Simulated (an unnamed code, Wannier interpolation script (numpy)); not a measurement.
# honeycomb Bi sheet capped with H on both sides: spin Hall conductivity from Wannier functions

Aim: the intrinsic spin Hall conductivity of honeycomb Bi sheet capped with H on both sides and its change with filling.

Calculated with the unnamed code; PBE, plane waves, spinors with spin–orbit coupling; Wannier interpolation.

This is a report of a sequence of runs, with most program output left out.

## Step 1: Set-up

The cell holds 4 atoms: 2 Bi and 2 H. Its edges and angles: a = 5.428 Å, b = 5.428 Å, c = 16.730 Å, α = 90.0°, β = 90.0°, γ = 120.0°. own sheet built from covalent radii, 13 A of vacuum; start for a relaxation. Vacuum lies along c.

 

## Step 2: Coarse relaxation

The built sheet is only a guess, so atoms and in-plane cell are relaxed first, cheaply: no spin–orbit coupling and a coarse mesh. The height of the cell is held.

The input, input.yaml:

```yaml
crystal:
  lattice:
    - [5.4275, 0.0, 0.0]
    - [-2.71375, 4.700353, 0.0]
    - [0.0, 0.0, 16.73]
  atoms:
    - { symbol: Bi, position: [0.33333333, 0.66666667, 0.50448296] }
    - { symbol: Bi, position: [0.66666667, 0.33333333, 0.49551704] }
    - { symbol: H, position: [0.33333333, 0.66666667, 0.61147639] }
    - { symbol: H, position: [0.66666667, 0.33333333, 0.38852361] }
kpoints:
  mp_grid: { grid: [4, 4, 1] }
scf:
  occupations: { method: fermi_dirac, width: 0.05 }
  max_iter: 100
hamiltonian:
  xc: pbe
relax:
  adjacent_minimum: "off"
  f_tol: 0.05
  max_steps: 40
  cell: { fix: [c, alpha, beta] }
```

On the command line:

```sh
dft run input.yaml --threads 4 --pin off --max-ram 10240MiB --backend cpu --events-out ev --progress --plain --runs-dir out
```

Run time: 3.4 s. Hardware: 4 threads of Arm Neoverse V2, shared host; peak memory 0.57 GiB; 12 s of CPU time.

Step by step:

```tsv
step	energy less that of the first step (eV)	largest force component (eV/Å)	pressure (GPa)	volume (Å³)
1	0.0000	0.5933	0.37	426.80
2	-0.0297	0.5972	-0.12	435.25
3	-0.0605	0.0948	0.05	435.41
4	-0.0628	0.0113	0.03	438.52
5	-0.0630	0.0018	-0.01	441.04
6*	-0.0642	0.0021	0.00	441.04
```

Relaxation steps marked * repeat the geometry before them on a plane-wave basis chosen anew for their cell, so energy and pressure can jump there.

Forces are held to the 12 operations that the run works with; a distortion that breaks them can't arise in this run.

```tsv
cell as run	before	after	change
a (Å)	5.428	5.517	+1.7 %
b (Å)	5.428	5.517	+1.7 %
```

The atoms that moved most (Å, along periodic axes as changes of fractional coordinates times the final cell, across vacuum about the mean position):

```tsv
atom	dx	dy	dz	length
Bi1	0.000	0.000	-0.120	0.120
Bi2	0.000	0.000	0.120	0.120
H4	0.000	0.000	0.097	0.097
H3	0.000	0.000	-0.097	0.097
```

The relaxed structure:

```xyz
4
Lattice="5.5173 0.0000 0.0000 -2.7587 4.7781 0.0000 0.0000 0.0000 16.7300" Properties=species:S:1:pos:R:3
Bi    0.0000    3.1854    8.3202
Bi    2.7587    1.5927    8.4098
H     0.0000    3.1854   10.1332
H     2.7587    1.5927    6.5968
```

## Step 3: Relaxation

A finer mesh and a tighter force limit carry the relaxation on; a new start also renews the basis for the changed cell.

The input, input.yaml:

```yaml
crystal:
  lattice:
    - [5.5173117626, 0.0, 0.0]
    - [-2.7586558813, 4.778132147, 0.0]
    - [0.0, 0.0, 16.73]
  atoms:
    - { symbol: Bi, position: [0.3333333333, 0.6666666667, 0.4973243715] }
    - { symbol: Bi, position: [0.6666666667, 0.3333333333, 0.5026756285] }
    - { symbol: H, position: [0.3333333333, 0.6666666667, 0.6056920664] }
    - { symbol: H, position: [0.6666666667, 0.3333333333, 0.3943079336] }
kpoints:
  mp_grid: { grid: [5, 5, 1] }
scf:
  occupations: { method: fermi_dirac, width: 0.05 }
  max_iter: 100
hamiltonian:
  xc: pbe
relax:
  adjacent_minimum: "off"
  f_tol: 0.01
  max_steps: 60
  cell: { fix: [c, alpha, beta] }
```

Run time: 1.4 s. Hardware: 4 threads; peak memory 0.62 GiB; 4.7 s of CPU time.

Little changed from the start: no atom moved by 0.005 Å and no cell edge by 0.1 %.

The relaxations use PAW potentials, the runs below norm-conserving ones.

## Step 4: Self-consistent run

Without spin–orbit coupling the spin Hall conductivity of a non-magnetic crystal vanishes, so the run uses two-component states. It also sets the energy scale for the windows of the Wannier step. A path through the zone is solved too, as a test for the model.

input.yaml, as its differences from that of step 3:

```diff
@@ -12,11 +12,25 @@
   mp_grid: { grid: [5, 5, 1] }
+  band_path:
+    path:
+      - [0.0, 0.0, 0.0]
+      - [0.5, 0.0, 0.0]
+      - [0.3333333333, 0.3333333333, 0.0]
+      - [0.0, 0.0, 0.0]
+    npoints: 15
 scf:
   occupations: { method: fermi_dirac, width: 0.05 }
-  max_iter: 100
+  n_extra_bands: 10
+  max_iter: 120
 hamiltonian:
   xc: pbe
-relax:
-  adjacent_minimum: "off"
-  f_tol: 0.01
-  max_steps: 60
-  cell: { fix: [c, alpha, beta] }
+  pseudopotentials: { kind: nc_fr }
+magnetization:
+  noncollinear: true
+  spin_orbit: true
+basis:
+  ecutwfc: 780.0
+output:
+  write_bands: true
+  eigenvalues: true
+checkpoint:
+  write: ck
```

Wall time 67 s (4 threads); peak memory 3.5 GiB.

Read from the output:

* Fermi energy: -1.794 eV
* gap, the smaller of mesh and path: 1.004 eV

The run, held to time reversal, converged; its Fermi energy lies at -1.79 eV on this program's zero.

The cutoff lies under the one recommended for these potentials, to save time; total energies need not be converged at it.

## Step 5: Topological invariants

The run restarts from the converged density, follows the filled states over planes of the zone, and reads parities where the symmetry of the state allows it.

input.yaml, the sections that differ from step 4:

```yaml
kpoints:
  mp_grid: { grid: [5, 5, 1] }
checkpoint:
  read: ck
output:
  topological_invariants: true
# crystal, scf, hamiltonian, magnetization, basis: as in step 4
```

Elapsed: 47 s, on 4 threads; peak memory 2.7 GiB.

Planes of the zone:

```tsv
normal	place	result
b3	centre	ν = 1
```

Odd-parity filled bands at the time-reversal-invariant points:

```tsv
k	odd bands
(0.0, 0.0, 0.0)	14
(0.0, 0.5, 0.0)	16
(0.5, 0.0, 0.0)	16
(0.5, 0.5, 0.0)	16
```

The Z₂ index is 1: the filled bands are those of a quantum spin Hall system, with protected edge states across the direct gap.

## Step 6: The Wannier set

Hall sums need up to millions of k-points, far too many to solve directly. Wannier functions carry the Hamiltonian from a coarse mesh to any point. States in the frozen window are kept exactly on the mesh, and the wide outer window gives the s and p orbitals states to project on.

Trial orbitals: Bi 6s, Bi 6p and H 1s (20 spinor functions). The windows are counted from -1.62 eV, midway between the highest filled and the lowest empty state of the run before: outer to 10.0 eV above it, frozen to 3.1 eV.

input.yaml, as its differences from that of step 5:

```diff
@@ -26,3 +26,19 @@
   read: ck
+  post_process_only: true
 output:
-  topological_invariants: true
+  wannier:
+    kmesh: [3, 3, 1]
+    projections:
+      - { species: Bi, l: s, shell: 6 }
+      - { species: Bi, l: p, shell: 6 }
+      - { species: H, l: s, shell: 1 }
+    seedname: w
+    disentanglement:
+      window: [-13.93, 8.38]
+      frozen_window: [-13.93, 1.45]
+      conv_tol: 1.0e-07
+      mix: 1.0
+    minimise: true
+    conv_tol: 1.0e-05
+    max_iter: 1500
+    write_tb: true
```

Elapsed: 3.2 min, on 4 threads; peak memory 4.9 GiB; 13 min of CPU time.

Numbers from this step:

| Item | Value |
| --- | --- |
| gauge-invariant spread | 38.95 Å² |
| total spread | 46.36 Å² |
| line searches of the spread | 30 |
| subspace iterations | 17 |

The run warns that some states missed the solver's threshold; the test on the path below shows whether that reached the model.

## Step 7: Berry-phase sums

The spin Berry curvature peaks sharply where spin–orbit coupling splits states near the Fermi energy, so the sum is repeated on finer meshes, and a temperature smooths the occupation step.

A script picks the subspace from the projections, lowers the spread by a short descent, and takes spin and orbital operators from the orthonormalised projections. Pairs of states closer than 0.02 eV are damped in the spin and orbital sums (the key broadening serves the optics alone). Meshes are rounded to multiples of the Wannier mesh, and the results are averaged over the point group, which imposes its zeros and equalities. The tops of the windows are set anew from the energies on the Wannier mesh. The cell holds 16.7 Å along the normal, vacuum included. Logs give S/cm of that cell; tables and results give the sheet's conductance, and components with a current or field along the normal have no meaning.

The input, berry.in:

```
seed = w
model = projections
fermi_energy = -1.62099
temperature = 100
threads = 4
meshes = 33 33 1  72 72 1  111 111 1
reduce_mesh = true
outer_window = -13.93 8.30
frozen_window = -13.93 1.70
subspace_iterations = 15
spread_steps = 150
start = atomic
broadening = 0.1
bands_file = bands.tsv
path = 0 0 0  0.5 -0 0  0.33333333 0.33333333 0  0 0 0
check_window = 2.0
```

On the command line:

```sh
python berry.py berry.in
```

It took 1.5 s on 4 threads; peak memory 0.1 GiB; 3.3 s of CPU time.

The model misses the run's bands near the Fermi energy by more than 50 meV r.m.s. or 400 meV, so its sums are not taken as properties.

Numbers from this step:

| Item | Value |
| --- | --- |
| least singular value of the projections | 0.4439 |
| miss along the path near the Fermi energy, r.m.s. | 0.05286 eV |
| miss along the path near the Fermi energy, largest | 0.1585 eV |

## Step 8: What came out

```json
{
 "Hall conductivities": "none obtained"
}
```

No Hall value is taken from this chain: the model missed its limits, as told above.

[Logs and program files are shortened in this print: banners, set-up blocks, solver, clock and traceback lines can be left out without a mark of their own.]

[Logs are printed without paths, hosts, clocks, repeated set-up lines and the standing remarks that a program may print on its own settings, such as how far it seeks lower states.]

[Hosts, paths, dates, database ids (printed as entryN), source tags and the programs' standing remarks are cut or masked in the printed files.]

[Where a cell is said to come from a database of computed structures, the database is the Materials Project.]

[Lattice constants of own cells that a recipe calls measured were typed without a cited source.]
